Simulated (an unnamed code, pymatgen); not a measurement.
# GaCu₂SnSe₂O₂: how the pattern answers O on site 6 exchanged with Se on site 2

Space group C2 (no. 5), a = 6.6912 Å, b = 10.6752 Å, c = 4.8312 Å, β = 127.30°.

| site | atom | x | y | z |
| --- | --- | --- | --- | --- |
| 2a | Sn | 1/2 | 0.9373 | 0 |
| 4c | Se | 0.7279 | 0.6435 | 0.9721 |
| 2b | Ga | 0 | 0.7655 | 1/2 |
| 2a | Cu | 0 | 0.9788 | 0 |
| 2b | Cu | 1/2 | 0.7970 | 1/2 |
| 4c | O | 0.1917 | 0.8710 | 0.4329 |

A made-up structure: cell and coordinates come from a PBEsol relaxation of a made-up starting structure.

The pattern is calculated, not measured: kinematic powder X-ray diffraction, neutral independent atoms without anomalous dispersion, Lorentz-polarisation factor of an unpolarised beam without monochromator (pymatgen; isotropic B of 0.72 Å² (Sn), 0.85 Å² (Se), 1.04 Å² (Ga), 0.95 Å² (Cu) and 1.09 Å² (O)). The library's third form-factor coefficient of Sn was corrected from 2.118 to 2.78.

Radiation: Cu Kα (mean) X-rays, λ = 1.54184 Å; lines of intensity 0.1 or more. Sites are counted in the order of the table. The series: O on site 6 exchanged with Se on site 2. At x = 0.5 the mixed sites hold 0.5 Se, 0.5 O (multiplicity 4); 0.5 O, 0.5 Se (multiplicity 4), and the other members scale with x.

The cell is held, so positions stay and only intensities move (strongest line of each pattern = 100).

```csv
2θ (°),hkl,x = 0,0.08,0.2,0.5
16.61,020,2.6,5.4,12.2,43.7
18.63,110,6.0,5.1,4.0,1.8
20.35,1 1 -1,4.6,4.5,4.5,4.4
23.14,001,21.4,17.2,11.6,2.2
26.80,2 0 -1,3.2,1.9,0.5,0.9
28.62,021,66.7,68.5,71.4,79.1
30.21,130,9.4,8.9,8.3,6.9
31.34,1 3 -1,2.0,2.0,2.0,2.1
31.70,2 2 -1,100.0,100.0,100.0,100.0
33.58,040,4.8,4.5,4.0,3.0
33.67,200,6.4,6.6,7.0,8.1
37.18,111,4.0,4.4,5.1,7.3
37.63,2 0 -2,3.9,3.9,4.0,4.2
37.77,220,31.9,28.6,23.9,13.6
39.95,1 1 -2,2.5,2.7,3.0,4.2
```

Among lines that reach an intensity of 2 and stay in both lists, at x = 0.5 020 rises most in proportion (2.6 to 43.7) and 001 falls most (21.4 to 2.2). Each list is scaled to its own strongest line, so a change of that line moves all others; ratios of lines are what counts.

The contrast between O and Se is 26 electrons for X-rays and 2.17 fm for neutrons (5.803 and 7.97 fm).

Q: Read x from I(020) = 16.01, I(001) = 9.54.

The ratio I(020)/I(001) runs 0.120 at 0, 0.315 at 0.08, 1.057 at 0.2, 19.774 at 0.5. The sample's 1.678 interpolates to 0.247 on a logarithmic scale of the ratio; the value used was 0.25.

The same ends with neutrons of λ = 1.5402 Å (isotropic B of 0.8 Å² (Sn), 0.68 Å² (Se), 0.78 Å² (Ga), 0.88 Å² (Cu) and 1.09 Å² (O)), 2θ from 2° to 35°, the lines of either list (24 at most); a dash means under 0.1:

```csv
2θ (°),hkl,x = 0,0.5
16.59,020,12.0,22.4
18.61,110,3.9,4.7
20.33,1 1 -1,1.9,2.1
23.12,001,1.0,-
26.78,2 0 -1,1.6,0.1
28.59,021,88.8,92.8
30.18,130,1.5,1.2
31.66,2 2 -1,100.0,100.0
33.54,040,3.7,3.5
33.64,200,0.7,0.9
```

Measured cost of this study's runs, whether or not they are used above (GaCu2SnSe2O2), all on 4 threads of Arm Neoverse V1, shared host:

| program | run | level | atoms | k-mesh | cutoff | runs | wall time |
| --- | --- | --- | --- | --- | --- | --- | --- |
| pymatgen | X-ray powder pattern | – | – | – | – | 5 | 1.3 to 1.4 s each |
| pymatgen | neutron powder pattern | – | – | – | – | 2 | 1.4 s each |
| unnamed code | cell relaxation | PBEsol, spin-polarised | 8 | 6×6×7 | 420 eV | 1 | 19 min |

[Logs are printed without paths, hosts, clocks, repeated set-up lines and the standing remarks that a program may print on its own settings, such as how far it seeks lower states.]

[A formula made up here can match a known compound.]
